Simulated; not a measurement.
### RbZnH3 (model cell, started as cubic perovskite with Zn in the octahedra): phonons and vibrational spectra

It takes space group Pm-3m (No. 221, cubic). The conventional cell has a = 3.891 Å, b = 3.891 Å, c = 3.891 Å, α = 90.00°, β = 90.00°, γ = 90.00°. Rb has 12 H at 2.75 Å nearest. Nearest to Zn lie 6 H at 1.95 Å. H has 2 Zn at 1.95 Å and 4 Rb at 2.75 Å and 8 H at 2.75 Å nearest. Farther neighbours are not listed.

```yaml
method: DFT PBEsol, scalar-relativistic, plane waves, PAW; PAW set soft_1
program: unnamed code
settings_of_one_run: cutoff 420 eV, 12×12×12 k-mesh, 4×4×4 q-mesh, Methfessel-Paxton occupations, smearing width 0.2 eV, PAW set soft 1
cost: 5 runs, 16 min in all on 4 threads of Arm Neoverse V2, shared host (the runs of this entry)
notes: The structure was built from a prototype and need not be the compound’s stable phase. The program’s warnings: eigensolver not converged and vibrations at or below zero. With no gap, or one that is small against the smearing, the frequencies hang on the k mesh and the smearing, most of all near Kohn anomalies. The PAW files were made for PBE and serve the other functionals too. A phonon run warned that its eigensolver left some bands unconverged in a pass. The starting cell was built on a prototype and not taken from a measurement, so the phase need not exist. These are harmonic frequencies at zero temperature: anharmonic shifts, linewidths and thermal expansion are left out.
space_group_after_relaxation_within_0p01_a: Pm-3m
volume_per_atom: 11.8 Å³
electronic_character: no gap on this mesh
highest_optical_mode_at_the_zone_centre_no_lo_to_term: 978 cm⁻¹
lowest_optical_zone_centre_mode: 66.3 cm⁻¹
lowest_mode_on_the_q_mesh_acoustic_modes_at_gamma_apart: -907 cm⁻¹
highest_frequency_on_the_path_or_at_a_solved_wavevector: 1027 cm⁻¹
imaginary_modes_on_the_4x4x4_q_mesh: yes
```

Modes are clearly imaginary (beyond 10i cm⁻¹) at 7 of the 10 irreducible wavevectors, most at q = (0, -0.5, -0.5) (907.0i cm⁻¹), so this structure is not a minimum of the energy. The optical modes at Γ span 66 to 978 cm⁻¹.

[Logs are printed without paths, hosts, clocks, repeated set-up lines and the standing remarks that a program may print on its own settings, such as how far it seeks lower states.]

[Hosts, paths, dates, database ids (printed as entryN), source tags and the programs' standing remarks are cut or masked in the printed files.]
